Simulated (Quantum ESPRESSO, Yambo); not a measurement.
# OsBrCl (1T monolayer (Janus)): G0W0 with Yambo, start to end, part 2 of 3

Aim: the G0W0 gap of OsBrCl (1T monolayer (Janus)) on PBE with spin-orbit coupling, step by step.

Quantum ESPRESSO 7.5 and Yambo 5.3.0; PBE and many-body steps on it, plane waves. Known limits of the many-body steps: not at the basis limit; d states lean on the start.

So far. Step 2 (Ground state): The gap is direct, at (0.000, 0.222, 0.000). Step 3 (Bands along the symmetry lines): The gap is 1.212 eV, +0.007 eV from the run before at this level.

## Step 4: Empty states on the mesh, 6×6×1 mesh, 238 bands

Level of this step: DFT, PBE with spin-orbit coupling, plane waves, norm-conserving pseudopotentials (Quantum ESPRESSO).

The sums over transitions need many empty states on a uniform mesh; this step solves for them.

Contents of pw.in:

```
&control
  calculation = 'nscf'
  prefix = 'x'
  outdir = 'o'
  pseudo_dir = 'pseudo'
/
&system
  ibrav = 0
  nat = 3
  ntyp = 3
  ecutwfc = 76.0
  nbnd = 238
  force_symmorphic = .true.
  noncolin = .true.
  lspinorb = .true.
/
&electrons
  conv_thr = 1e-9
  electron_maxstep = 80
  diago_full_acc = .true.
  diago_thr_init = 5e-6
/
ATOMIC_SPECIES
  Os 190.23 Os.upf
  Cl 35.45 Cl.upf
  Br 79.904 Br.upf
CELL_PARAMETERS angstrom
  3.7482844568 -0.0000000002 0.0000000000
  -1.8741422282 3.2461095603 0.0000000000
  0.0000000000 0.0000000000 15.0000000000
ATOMIC_POSITIONS crystal
  Os 0.0000000000 0.0000000000 0.5012446120
  Cl 0.3333333333 0.6666666667 0.5801311810
  Br 0.6666666667 0.3333333333 0.4186242070
K_POINTS automatic
  6 6 1 0 0 0
```

Launch:

```sh
OMP_NUM_THREADS=1 mpirun -n 4 pw.x -nk 4 -in pw.in > pw.out
```

Log:

```text
[banner, memory and clock lines left out]
Program PWSCF v.7.5 starts

     Atomic positions and unit cell read from directory:
     o/x.save/

     Message from routine setup:
     using ibrav=0 with symmetry is DISCOURAGED, use correct ibrav instead

     G-vector sticks info

     bravais-lattice index     =            0
     lattice parameter (alat)  =       7.0832  a.u.
     unit-cell volume          =    1231.6394 (a.u.)^3
     number of atoms/cell      =            3
     number of atomic types    =            3
     number of electrons       =        40.00
     number of Kohn-Sham states=          238
     kinetic-energy cutoff     =      76.0000  Ry
     charge density cutoff     =     304.0000  Ry
     Exchange-correlation= PBE
                           (   1   4   3   4   0   0   0)
     Non magnetic calculation with spin-orbit

     celldm(1)=   7.083231  celldm(2)=   0.000000  celldm(3)=   0.000000
     celldm(4)=   0.000000  celldm(5)=   0.000000  celldm(6)=   0.000000

     crystal axes: (cart. coord. in units of alat)
               a(1) = (   1.000000  -0.000000   0.000000 )
               a(2) = (  -0.500000   0.866025   0.000000 )
               a(3) = (   0.000000   0.000000   4.001831 )

     reciprocal axes: (cart. coord. in units 2 pi/alat)
               b(1) = (  1.000000  0.577350 -0.000000 )
               b(2) = (  0.000000  1.154701 -0.000000 )
               b(3) = ( -0.000000 -0.000000  0.249886 )
     Pseudo is Norm-conserving + core correction, Zval = 16.0
     Generated using ONCVPSP code by D. R. Hamann
     Using radial grid of 1344 points, 14 beta functions with:
     Pseudo is Norm-conserving + core correction, Zval =  7.0
     Generated using ONCVPSP code by D. R. Hamann
     Using radial grid of 1028 points, 10 beta functions with:
     Pseudo is Norm-conserving + core correction, Zval = 17.0
     Generated using ONCVPSP code by D. R. Hamann
     Using radial grid of 1110 points, 10 beta functions with:
     Os               16.00   190.23000     Os( 1.00)
     Cl                7.00    35.45000     Cl( 1.00)
     Br               17.00    79.90400     Br( 1.00)

      6 Sym. Ops. (no inversion) found

   Cartesian axes

     site n.     atom                  positions (alat units)
         1        Os     tau(   1) = (   0.0000000   0.0000000   2.0058961  )
         2        Cl     tau(   2) = (  -0.0000000   0.5773503   2.3215868  )
         3        Br     tau(   3) = (   0.5000000   0.2886751   1.6752632  )

     number of k points=     7
                       cart. coord. in units 2pi/alat
        k(    1) = (   0.0000000   0.0000000   0.0000000), wk =   0.0277778
        k(    2) = (   0.0000000   0.1924501   0.0000000), wk =   0.1666667
        k(    3) = (   0.0000000   0.3849002   0.0000000), wk =   0.1666667
        k(    4) = (  -0.0000000  -0.5773503   0.0000000), wk =   0.0833333
        k(    5) = (   0.1666667   0.2886751   0.0000000), wk =   0.1666667
        k(    6) = (   0.1666667   0.4811252   0.0000000), wk =   0.3333333
        k(    7) = (   0.3333333   0.5773503   0.0000000), wk =   0.0555556

     Dense  grid:   110305 G-vectors     FFT dimensions: (  40,  40, 160)

     The potential is recalculated from file :
     o/x.save/charge-density

     Starting wfcs are   46 randomized atomic wfcs +  192 random wfcs

     Band Structure Calculation

     End of band structure calculation

          k = 0.0000 0.0000 0.0000 ( 13699 PWs)   bands (ev):

   -84.1678 -84.1678 -62.4438 -62.4438 -62.3676 -62.3676 -61.3741 -61.3741
   -61.3098 -61.3098 -61.2763 -61.2763 -52.6097 -52.6097 -40.5376 -40.5376
   -40.4306 -40.4306 -16.7748 -16.7748 -15.4920 -15.4920  -5.7597  -5.7597
[...]
[... 18 further rows ...]
[...]
38.5530  38.5530  40.0810  40.0810  40.6063  40.6063

          k = 0.0000 0.1925 0.0000 ( 13767 PWs)   bands (ev):

[...]
[... 18 further rows ...]
[...]
39.5519  39.5542  39.9913  40.0074  40.2920  40.3062

          k = 0.0000 0.3849 0.0000 ( 13795 PWs)   bands (ev):

[...]
12.8764  12.8792  13.0867  13.0920  13.8114  13.8157  14.5753  14.6480
     [... 18 further rows ...]
    36.8434  36.8533  37.1963  37.2010  37.3405  37.3884  37.4663  37.4730
    37.6460  37.6464  37.9056  37.9074  38.4410  38.4420

          k =-0.0000-0.5774 0.0000 ( 13816 PWs)   bands (ev):

     [... further k-points ...]

     highest occupied, lowest unoccupied level (ev):     1.0258    2.4141

     XML data file, pseudopotentials, collected wavefunctions
```

It took 3.6 min on 4 MPI ranks of Arm Neoverse V1, shared host; peak memory 2.5 GiB.

This step gave:

```
gap                                                           : 1.388 eV
k of the valence top                                          : 0, 0.1667, 0
k of the conduction bottom                                    : 0, 0.1667, 0
least direct gap                                              : 1.388 eV
k points computed                                             : 7
lowest point of the top converged band, above the valence top : 37.06 eV
```

On this mesh the gap is 1.388 eV. The earlier step found 1.205 eV, so this mesh misses an edge.

## Step 5: Conversion and set-up

This step: Yambo 5.3.0; conversion and set-up on PBE with spin-orbit coupling, plane waves, norm-conserving pseudopotentials.

The states are converted to the many-body program's format and the q mesh is built.

Launch:

```sh
(cd o/x.save; p2y > p2y.log; mv SAVE ../..); yambo > setup.log
```

Log:

```text
 Yambo, version 5.3.0

 [02] CORE Variables Setup
 =========================

  [02.01] Unit cells
  ==================

  Cell kind             :  HCP
  Atoms in the cell     :  Os  Cl  Br
  number of Os atoms    :  1
  number of Cl atoms    :  1
  number of Br atoms    :  1

  List of atomic masses
  Mass of Os    :  190.2300
  Mass of Cl    :  35.45000
  Mass of Br    :  79.90400

  List of atomic coordinates    : [cc]
  Os1       :   0.00000   0.00000  14.20823  order 1
  Cl1       : -0.10220E-09   4.0895       16.444      order 2
  Br1       :   3.54162   2.04475  11.86628  order 3

  Alat factors          :   7.08323   6.13426  28.34589 [a.u.]
  Direct lattice volume :   1231.64    [a.u.]
  Direct lattice vectors:  A[ 1 ]  A[ 2 ]  A[ 3 ]
   A[ 1 ]:   1.0000     -0.61612E-10   0.0000      [iru]
    7.0832     -0.37795E-09   0.0000      [cc]
   A[ 2 ]: -0.500000  1.000000  0.000000  [iru]
  -3.541616  6.134258  0.000000  [cc]
   A[ 3 ]:  0.000000  0.000000  1.000000  [iru]
    0.00000   0.00000  28.34589  [cc]

  Recip. lattice volume :  0.201398 [a.u.]
  Recip. lattice vectors:  B[ 1 ]  B[ 2 ]  B[ 3 ]
   B[ 1 ]:  1.000000  0.500000  0.000000  [iku]
   0.887051  0.512139 -0.000000  [cc]
   B[ 2 ]:  0.61612E-10   1.0000       0.0000      [iku]
   0.54653E-10   1.0243      -0.0000      [cc]
   B[ 3 ]:  0.000000  0.000000  1.000000  [iku]
  -0.000000 -0.000000  0.221661  [cc]

  [02.02] Symmetries
  ==================

  Inversion symmetry    : yes
  Spatial inversion     : no
  Inversion index       :   7
  K-space Time-reversal : yes
  Magnetic symmetries   : no
  Time-reversal derived K-space symmetries:   7  12
  Group table correct   : yes
  Symmetries units      :  [cc]

   [S  1]:   1.0000     -0.15934E-25   0.0000     -0.76917E-16   1.0000       0.0000       0.0000       0.0000       1.0000
   [S  2]: -0.500000  0.866025  0.000000 -0.866025 -0.500000  0.000000  0.000000  0.000000  1.000000
   [S  3]: -0.500000 -0.866025  0.000000  0.866025 -0.500000  0.000000  0.000000  0.000000  1.000000
   [S  4]:  -1.0000      0.10672E-09   0.0000      0.12322E-09   1.0000       0.0000       0.0000       0.0000       1.0000
   [S  5]:  0.500000  0.866025  0.000000  0.866025 -0.500000  0.000000  0.000000  0.000000  1.000000
   [S  6]:  0.500000 -0.866025  0.000000 -0.866025 -0.500000  0.000000  0.000000  0.000000  1.000000
   [S* 7]:  -1.0000      0.15934E-25  -0.0000      0.76917E-16  -1.0000      -0.0000      -0.0000      -0.0000      -1.0000
   [S* 8]:  0.500000 -0.866025 -0.000000  0.866025  0.500000 -0.000000 -0.000000 -0.000000 -1.000000
   [S* 9]:  0.500000  0.866025 -0.000000 -0.866025  0.500000 -0.000000 -0.000000 -0.000000 -1.000000
   [S*10]:   1.0000     -0.10672E-09  -0.0000     -0.12322E-09  -1.0000      -0.0000      -0.0000      -0.0000      -1.0000
   [S*11]: -0.500000 -0.866025 -0.000000 -0.866025  0.500000 -0.000000 -0.000000 -0.000000 -1.000000
[...]
K/Q-points units:
  rlu = crystal or reduced units; cc = cartesian coordinates; iku = interal k-units

  K [1]          [rlu]:  0.000000  0.000000  0.000000
         WF components:  13699
  K [2]          [rlu]:  0.10186E-26  0.16667       0.0000
         WF components:  13767
  K [3]          [rlu]:  0.53763E-26  0.33333       0.0000
         WF components:  13795
  K [4]          [rlu]: -0.12965E-25 -0.50000       0.0000
         WF components:  13816
  K [5]          [rlu]:  0.166667  0.166667  0.000000
         WF components:  13774
  K [6]          [rlu]:  0.166667  0.333333  0.000000
         WF components:  13769
  K [7]          [rlu]:  0.333333  0.333333  0.000000
         WF components:  13764

  [02.05] Energies & Occupations
  ==============================

  [X] === General ===
  [X] Electronic Temperature                        :  0.000000  0.000000 [eV K]
  [X] Bosonic    Temperature                        :  0.000000  0.000000 [eV K]
  [X] Finite Temperature mode                       : no
  [X] El. density                                   :  0.21917E+24 [cm-3]
  [X] Fermi Level                                   :  1.025787 [eV]

  [X] === Gaps and Widths ===
  [X] Conduction Band Min                           :  1.388308 [eV]
  [X] Valence Band Max                              :  0.000000 [eV]
  [X] Filled Bands                                  :   40
  [X] Empty Bands                                   :   41  238
  [X] Direct Gap                                    :  1.388308 [eV]
  [X] Direct Gap localized at k                     :  2
  [X] Indirect Gap                                  :  1.388308 [eV]
  [X] Indirect Gap between kpts                     :  2  2
  [X] Last valence band width                       :  0.403629 [eV]
  [X] 1st conduction band width                     :  0.738261 [eV]

  E @ K [1]:  [eV]
  -85.19357 -85.19357 -63.46957 -63.46957 -63.39339 -63.39339 -62.39992 -62.39992
[...]
occ @ K [1]
[...]
E @ K [2]:  [eV]
[...]
occ @ K [2]
[...]
E @ K [3]:  [eV]
[...]
occ @ K [3]
[...]
E @ K [4]:  [eV]
[...]
occ @ K [4]
[...]
E @ K [5]:  [eV]
[...]
occ @ K [5]
[...]
E @ K [6]:  [eV]
[...]
occ @ K [6]
[...]
E @ K [7]:  [eV]
[...]
occ @ K [7]
[...]
0.000000  0.000000  0.000000  0.000000  0.000000  0.000000  0.000000  0.000000
   0.000000  0.000000  0.000000  0.000000  0.000000  0.000000  0.000000  0.000000

 [03] Transferred momenta grid and indexing
 ==========================================

 IBZ Q-points                                      :   7
 BZ  Q-points                                      :   36

 K/Q-points units:
 rlu = crystal or reduced units; cc = cartesian coordinates; iku = interal k-units

 Q [1]          [rlu]:  0.000000  0.000000  0.000000
 Q [2]          [rlu]: -0.14803E-16  0.16667       0.0000
 Q [3]          [rlu]: -0.29605E-16  0.33333       0.0000
 Q [4]          [rlu]:  0.44408E-16 -0.50000       0.0000
 Q [5]          [rlu]:  0.166667  0.166667  0.000000
 Q [6]          [rlu]:  0.166667  0.333333  0.000000
 Q [7]          [rlu]:  0.333333  0.333333  0.000000

  [03.01] X indexes
  =================

   [03.01.01] Sigma indexes
   ========================

 [06] Game Over & Game summary
```

[end of part 2 of 3]

[Paths, hosts, dates, memory and timing lines, banners, echoed tables and standing remarks are left out of the program output.]

[Logs are printed without paths, hosts, clocks, repeated set-up lines and the standing remarks that a program may print on its own settings, such as how far it seeks lower states.]

[Runs of the session that timed out or met a known fault of the program may be left out.]

[Hosts, paths, dates, database ids (printed as entryN), source tags and the programs' standing remarks are cut or masked in the printed files.]
